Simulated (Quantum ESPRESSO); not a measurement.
# AlGa3N4 (ordered alloy, x = 0.75, cubic ordering, run in its primitive cell, cell built by hand): band edges, effective masses and transport, part 3 of 7

How do electrons and holes move in AlGa3N4 (ordered alloy, x = 0.75, cubic ordering, run in its primitive cell, cell built by hand)? Find the band edges, their curvature and the transport coefficients against doping.

Quantum ESPRESSO 7.5; DFT PBEsol, scalar-relativistic, plane waves, GBRV ultrasoft pseudopotentials.

So far, gap on the ground-state mesh (eV): step 2 (a first look on a coarse mesh) 2.25; step 3 (relaxation) 2.31. The relaxed cell has a = 4.467 Å (conventional setting).

The structure was built from a prototype and need not be the compound's stable phase.

## (4) Ground state

The self-consistent density of the unstrained cell, on which its band runs build.

scf.in reads:

```
&CONTROL
  calculation = 'scf'
  prefix      = 'x'
  outdir      = './tmp'
  pseudo_dir  = './pseudo'
  tprnfor     = .true.
  tstress     = .true.
/
&SYSTEM
  ibrav       = 0
  nat         = 8
  ntyp        = 3
  ecutwfc     = 45.0
  ecutrho     = 270.0
  occupations = 'fixed'
  nbnd        = 42
/
&ELECTRONS
  conv_thr         = 1.0d-12
  mixing_beta      = 0.7
  electron_maxstep = 100
/
ATOMIC_SPECIES
 Ga     69.7230  Ga.upf
 Al     26.9815  Al.upf
 N      14.0070  N.upf
CELL_PARAMETERS angstrom
     4.466595020    0.000000000    0.000000000
     0.000000000    4.466595020    0.000000000
     0.000000000    0.000000000    4.466595020
ATOMIC_POSITIONS crystal
 Ga     0.000000000   0.000000000   0.500000000
 Ga     0.000000000   0.500000000   0.000000000
 Ga     0.500000000   0.000000000   0.000000000
 Al     0.500000000   0.500000000   0.500000000
 N      0.255080209   0.255080209   0.744919791
 N      0.255080209   0.744919791   0.255080209
 N      0.744919791   0.255080209   0.255080209
 N      0.744919791   0.744919791   0.744919791
K_POINTS automatic
 6 6 6 0 0 0
```

Launch:

```console
$ OMP_NUM_THREADS=1 mpirun -n 4 pw.x -nk 4 -in scf.in > scf.out
```

The log of the run:

```text
[banner, memory and clock lines left out]
Program PWSCF v.7.5

     Message from routine setup:
     using ibrav=0 with symmetry is DISCOURAGED, use correct ibrav instead

     G-vector sticks info

     bravais-lattice index     =            0
     lattice parameter (alat)  =       8.4406  a.u.
     unit-cell volume          =     601.3486 (a.u.)^3
     number of atoms/cell      =            8
     number of atomic types    =            3
     number of electrons       =        80.00
     number of Kohn-Sham states=           42
     kinetic-energy cutoff     =      45.0000  Ry
     charge density cutoff     =     270.0000  Ry
     scf convergence threshold =      1.0E-12
     mixing beta               =       0.7000
     number of iterations used =            8  plain     mixing
     Exchange-correlation= SLA  PW   PSX  PSC
                           (   1   4  10   8   0   0   0)

     celldm(1)=   8.440641  celldm(2)=   0.000000  celldm(3)=   0.000000
     celldm(4)=   0.000000  celldm(5)=   0.000000  celldm(6)=   0.000000

     crystal axes: (cart. coord. in units of alat)
               a(1) = (   1.000000   0.000000   0.000000 )
               a(2) = (   0.000000   1.000000   0.000000 )
               a(3) = (   0.000000   0.000000   1.000000 )

     reciprocal axes: (cart. coord. in units 2 pi/alat)
               b(1) = (  1.000000  0.000000  0.000000 )
               b(2) = (  0.000000  1.000000  0.000000 )
               b(3) = (  0.000000  0.000000  1.000000 )

     PseudoPot. # 1 for Ga read from file:
     ./pseudo/Ga.upf
     Pseudo is Ultrasoft + core correction, Zval = 19.0
     Using radial grid of  871 points,  6 beta functions with:
                l(1) =   0
                l(2) =   0
                l(3) =   1
                l(4) =   1
                l(5) =   2
                l(6) =   2
     Q(r) pseudized with  8 coefficients,  rinner =    1.250   1.250   1.250
                                                       1.250   1.250

     PseudoPot. # 2 for Al read from file:
     ./pseudo/Al.upf
     Pseudo is Ultrasoft + core correction, Zval =  3.0
     Using radial grid of  893 points,  3 beta functions with:
                l(1) =   0
                l(2) =   1
                l(3) =   2
     Q(r) pseudized with  8 coefficients,  rinner =    0.900   0.900   0.900
                                                       0.900   0.900

     PseudoPot. # 3 for N  read from file:
     ./pseudo/N.upf
     Pseudo is Ultrasoft + core correction, Zval =  5.0
     Using radial grid of  729 points,  4 beta functions with:
                l(1) =   0
                l(2) =   0
                l(3) =   1
                l(4) =   1
     Q(r) pseudized with  8 coefficients,  rinner =    0.900   0.900   0.900

     atomic species   valence    mass     pseudopotential
     Ga               19.00    69.72300     Ga( 1.00)
     Al                3.00    26.98150     Al( 1.00)
     N                 5.00    14.00700     N ( 1.00)

     24 Sym. Ops. (no inversion) found

   Cartesian axes

     site n.     atom                  positions (alat units)
         1        Ga     tau(   1) = (   0.0000000   0.0000000   0.5000000  )
         2        Ga     tau(   2) = (   0.0000000   0.5000000   0.0000000  )
         3        Ga     tau(   3) = (   0.5000000   0.0000000   0.0000000  )
         4        Al     tau(   4) = (   0.5000000   0.5000000   0.5000000  )
         5        N      tau(   5) = (   0.2550802   0.2550802   0.7449198  )
         6        N      tau(   6) = (   0.2550802   0.7449198   0.2550802  )
         7        N      tau(   7) = (   0.7449198   0.2550802   0.2550802  )
         8        N      tau(   8) = (   0.7449198   0.7449198   0.7449198  )

     number of k points=    20
                       cart. coord. in units 2pi/alat
        k(    1) = (   0.0000000   0.0000000   0.0000000), wk =   0.0092593
        k(    2) = (   0.0000000   0.0000000   0.1666667), wk =   0.0555556
        k(    3) = (   0.0000000   0.0000000   0.3333333), wk =   0.0555556
        k(    4) = (   0.0000000   0.0000000  -0.5000000), wk =   0.0277778
        k(    5) = (   0.0000000   0.1666667   0.1666667), wk =   0.1111111
        k(    6) = (   0.0000000   0.1666667   0.3333333), wk =   0.2222222
        k(    7) = (   0.0000000   0.1666667  -0.5000000), wk =   0.1111111
        k(    8) = (   0.0000000   0.3333333   0.3333333), wk =   0.1111111
        k(    9) = (   0.0000000   0.3333333  -0.5000000), wk =   0.1111111
        k(   10) = (   0.0000000  -0.5000000  -0.5000000), wk =   0.0277778
        k(   11) = (   0.1666667   0.1666667   0.1666667), wk =   0.0740741
        k(   12) = (   0.1666667   0.1666667   0.3333333), wk =   0.2222222
        k(   13) = (   0.1666667   0.1666667  -0.5000000), wk =   0.1111111
        k(   14) = (   0.1666667   0.3333333   0.3333333), wk =   0.2222222
        k(   15) = (   0.1666667   0.3333333  -0.5000000), wk =   0.2222222
        k(   16) = (   0.1666667  -0.5000000  -0.5000000), wk =   0.0555556
        k(   17) = (   0.3333333   0.3333333   0.3333333), wk =   0.0740741
        k(   18) = (   0.3333333   0.3333333  -0.5000000), wk =   0.1111111
        k(   19) = (   0.3333333  -0.5000000  -0.5000000), wk =   0.0555556
        k(   20) = (  -0.5000000  -0.5000000  -0.5000000), wk =   0.0092593

     Dense  grid:    45025 G-vectors     FFT dimensions: (  45,  45,  45)

     Smooth grid:    24405 G-vectors     FFT dimensions: (  40,  40,  40)

     Initial potential from superposition of free atoms

     starting charge      76.9976, renormalised to      80.0000
     Starting wfcs are   56 randomized atomic wfcs

     per-process dynamical memory:    48.0 Mb

     Self-consistent Calculation

     iteration #  1     ecut=    45.00 Ry     beta= 0.70
     Davidson diagonalization with overlap
     ethr =  1.00E-02,  avg # of iterations =  2.2

     total energy              =   -1324.73096992 Ry
     estimated scf accuracy    <      13.10933616 Ry

     iteration #  2     ecut=    45.00 Ry     beta= 0.70
     Davidson diagonalization with overlap
     ethr =  1.00E-02,  avg # of iterations =  3.0

     total energy              =   -1330.51432447 Ry
     estimated scf accuracy    <      13.02512428 Ry

     iteration #  3     ecut=    45.00 Ry     beta= 0.70
     Davidson diagonalization with overlap
     ethr =  1.00E-02,  avg # of iterations =  2.4

     total energy              =   -1332.44544534 Ry
     estimated scf accuracy    <       0.47094101 Ry

     iteration #  4     ecut=    45.00 Ry     beta= 0.70
     Davidson diagonalization with overlap
[...]
Davidson diagonalization with overlap
     ethr =  4.17E-06,  avg # of iterations =  7.7

     total energy              =   -1332.47387159 Ry
     estimated scf accuracy    <       0.00136265 Ry

     iteration #  7     ecut=    45.00 Ry     beta= 0.70
     Davidson diagonalization with overlap
     ethr =  1.70E-06,  avg # of iterations =  2.6

     total energy              =   -1332.47388409 Ry
     estimated scf accuracy    <       0.00026924 Ry

     iteration #  8     ecut=    45.00 Ry     beta= 0.70
     Davidson diagonalization with overlap
     ethr =  3.37E-07,  avg # of iterations =  2.1

     total energy              =   -1332.47393859 Ry
     estimated scf accuracy    <       0.00000215 Ry

     iteration #  9     ecut=    45.00 Ry     beta= 0.70
     Davidson diagonalization with overlap
     ethr =  2.68E-09,  avg # of iterations =  5.0

     total energy              =   -1332.47393993 Ry
     estimated scf accuracy    <       0.00000061 Ry

     iteration # 10     ecut=    45.00 Ry     beta= 0.70
     Davidson diagonalization with overlap
     ethr =  7.68E-10,  avg # of iterations =  2.1

     total energy              =   -1332.47393997 Ry
     estimated scf accuracy    <       0.00000010 Ry

     iteration # 11     ecut=    45.00 Ry     beta= 0.70
     Davidson diagonalization with overlap
     ethr =  1.25E-10,  avg # of iterations =  3.1

     total energy              =   -1332.47394000 Ry
     estimated scf accuracy    <          3.1E-09 Ry

     iteration # 12     ecut=    45.00 Ry     beta= 0.70
     Davidson diagonalization with overlap
     ethr =  3.92E-12,  avg # of iterations =  4.0

     total energy              =   -1332.47394000 Ry
     estimated scf accuracy    <          1.1E-09 Ry

     iteration # 13     ecut=    45.00 Ry     beta= 0.70
     Davidson diagonalization with overlap
     ethr =  1.34E-12,  avg # of iterations =  2.0

     total energy              =   -1332.47394000 Ry
     estimated scf accuracy    <          1.3E-10 Ry

     iteration # 14     ecut=    45.00 Ry     beta= 0.70
     Davidson diagonalization with overlap
     ethr =  1.64E-13,  avg # of iterations =  3.0

     total energy              =   -1332.47394000 Ry
     estimated scf accuracy    <          6.7E-12 Ry

     iteration # 15     ecut=    45.00 Ry     beta= 0.70
     Davidson diagonalization with overlap
     ethr =  1.00E-13,  avg # of iterations =  1.1

     End of self-consistent calculation

          k = 0.0000 0.0000 0.0000 (  3071 PWs)   bands (ev):

   -82.4690 -82.4690 -82.4690 -82.4577 -82.4577 -82.4577 -82.4570 -82.4570
   -82.4570  -5.8764  -4.5671  -4.5671  -4.5671  -3.2979  -3.2805  -3.2805
    -3.2805  -3.1989  -3.1989  -3.0590  -3.0590  -3.0590  -3.0171  -3.0171
    -2.9601  -1.5757  -1.5757  -1.5757   3.7296   3.7296   4.5115   7.3309
     7.3309   7.3309   7.3371   7.3371   7.3371   9.8273   9.8273   9.8273
    12.1338  13.1600

          k = 0.0000 0.0000 0.1667 (  3042 PWs)   bands (ev):

   -82.4689 -82.4688 -82.4688 -82.4574 -82.4573 -82.4573 -82.4572 -82.4570
   -82.4570  -5.7624  -4.6056  -4.5688  -4.5688  -3.2945  -3.2773  -3.2773
    -3.2540  -3.1936  -3.1852  -3.0903  -3.0903  -3.0578  -3.0293  -3.0170
    -2.9696  -1.8706  -1.5156  -1.5156   3.8449   4.0272   4.7102   7.0279
     7.0537   7.0537   7.1084   7.4759   7.4759   9.1023   9.6387   9.6387
    12.8802  13.4742

          k = 0.0000 0.0000 0.3333 (  3062 PWs)   bands (ev):

   -82.4691 -82.4688 -82.4688 -82.4577 -82.4573 -82.4573 -82.4572 -82.4572
   -82.4572  -5.4555  -4.7493  -4.5723  -4.5723  -3.2646  -3.2618  -3.2618
    -3.2089  -3.1624  -3.1575  -3.1575  -3.1541  -3.0524  -3.0500  -3.0182
    -2.9939  -2.4544  -1.3977  -1.3977   4.1436   4.4808   5.4165   6.3813
     6.5782   6.5782   6.6395   7.8718   7.8718   7.8980   9.1353   9.1353
    14.0371  14.2638

          k = 0.0000 0.0000-0.5000 (  3026 PWs)   bands (ev):

   -82.4687 -82.4687 -82.4686 -82.4574 -82.4572 -82.4572 -82.4571 -82.4571
[...]
14.6695  14.7588

          k = 0.0000 0.1667 0.1667 (  3057 PWs)   bands (ev):

[...]
13.3537  13.9971

          k = 0.0000 0.1667 0.3333 (  3065 PWs)   bands (ev):

[...]
14.3652  14.6908

          k = 0.0000 0.1667-0.5000 (  3044 PWs)   bands (ev):

[...]
15.0583  15.0707

          k = 0.0000 0.3333 0.3333 (  3045 PWs)   bands (ev):

[...]
15.0661  15.5814

          k = 0.0000 0.3333-0.5000 (  3062 PWs)   bands (ev):

[...]
15.7778  15.9826

          k = 0.0000-0.5000-0.5000 (  3048 PWs)   bands (ev):

[...]
16.4777  16.6583

          k = 0.1667 0.1667 0.1667 (  3050 PWs)   bands (ev):

[...]
13.6497  14.3337

          k = 0.1667 0.1667 0.3333 (  3075 PWs)   bands (ev):

[...]
14.4685  14.9712

          k = 0.1667 0.1667-0.5000 (  3066 PWs)   bands (ev):

[...]
15.1662  15.2420

          k = 0.1667 0.3333 0.3333 (  3065 PWs)   bands (ev):

[...]
14.9048  15.6938

          k = 0.1667 0.3333-0.5000 (  3076 PWs)   bands (ev):

[...]
15.5359  15.7222

          k = 0.1667-0.5000-0.5000 (  3092 PWs)   bands (ev):

[...]
16.0561  16.1185

          k = 0.3333 0.3333 0.3333 (  3085 PWs)   bands (ev):

[...]
14.7893  15.7612

          k = 0.3333 0.3333-0.5000 (  3080 PWs)   bands (ev):

[...]
15.1187  15.3399

          k = 0.3333-0.5000-0.5000 (  3060 PWs)   bands (ev):

[...]
-3.2222  -3.2147  -3.0958  -3.0958  -3.0930  -3.0071  -3.0071  -3.0066
    -2.1796  -2.1606  -2.1606  -1.7442   3.1662   3.1662   3.2013   3.7713
     8.4009   8.4974   8.4974   8.5882   8.9428   8.9428   8.9854   9.1746
    15.1887  15.1969

          k =-0.5000-0.5000-0.5000 (  3112 PWs)   bands (ev):

   -82.4700 -82.4689 -82.4689 -82.4580 -82.4580 -82.4580 -82.4573 -82.4573
   -82.4573  -4.9189  -4.7188  -4.7188  -4.7188  -3.2874  -3.2874  -3.2874
    -3.2163  -3.2163  -3.0925  -3.0925  -3.0925  -2.9931  -2.9931  -2.9931
    -2.1141  -2.1141  -2.1141  -1.6502   2.8606   2.8606   2.8606   3.4690
     8.8215   8.8215   8.8215   9.0692   9.0692   9.1349   9.1349   9.1349
    14.7528  14.7528

     highest occupied, lowest unoccupied level (ev):     9.8273   12.1338

!    total energy              =   -1332.47394000 Ry
     estimated scf accuracy    <          7.2E-13 Ry

     The total energy is the sum of the following terms:
     one-electron contribution =   -1099.58270422 Ry
     hartree contribution      =     591.50885414 Ry
     xc contribution           =    -170.20782441 Ry
     ewald contribution        =    -654.19226552 Ry

     convergence has been achieved in  15 iterations

     Forces acting on atoms (cartesian axes, Ry/au):

     atom    1 type  1   force =     0.00000000    0.00000000    0.00000000
     atom    2 type  1   force =     0.00000000    0.00000000    0.00000000
     atom    3 type  1   force =     0.00000000    0.00000000    0.00000000
     atom    4 type  2   force =     0.00000000    0.00000000    0.00000000
     atom    5 type  3   force =     0.00001415    0.00001415   -0.00001415
     atom    6 type  3   force =     0.00001415   -0.00001415    0.00001415
     atom    7 type  3   force =    -0.00001415    0.00001415    0.00001415
     atom    8 type  3   force =    -0.00001415   -0.00001415   -0.00001415

     Total force =     0.000049     Total SCF correction =     0.000000

     Computing stress (Cartesian axis) and pressure

          total   stress  (Ry/bohr**3)                   (kbar)     P=       -0.04
  -0.00000024   0.00000000   0.00000000           -0.04        0.00        0.00
   0.00000000  -0.00000024   0.00000000            0.00       -0.04        0.00
   0.00000000   0.00000000  -0.00000024            0.00        0.00       -0.04

     XML data file, charge density, pseudopotentials, collected wavefunctions
```

Wall time 18 s (4 MPI ranks of Arm Neoverse V2, shared host); peak memory 0.12 GiB; 73 s of CPU time.

At this level the gap is 2.31 eV on the k-mesh of the self-consistent run, which can miss the band edges.

(Continued in part 4 of 7.)

[Launcher and loader lines and one remark on files are left out of these logs.]

[Logs are printed without paths, hosts, clocks, repeated set-up lines and the standing remarks that a program may print on its own settings, such as how far it seeks lower states.]

[Hosts, paths, dates, database ids (printed as entryN), source tags and the programs' standing remarks are cut or masked in the printed files.]
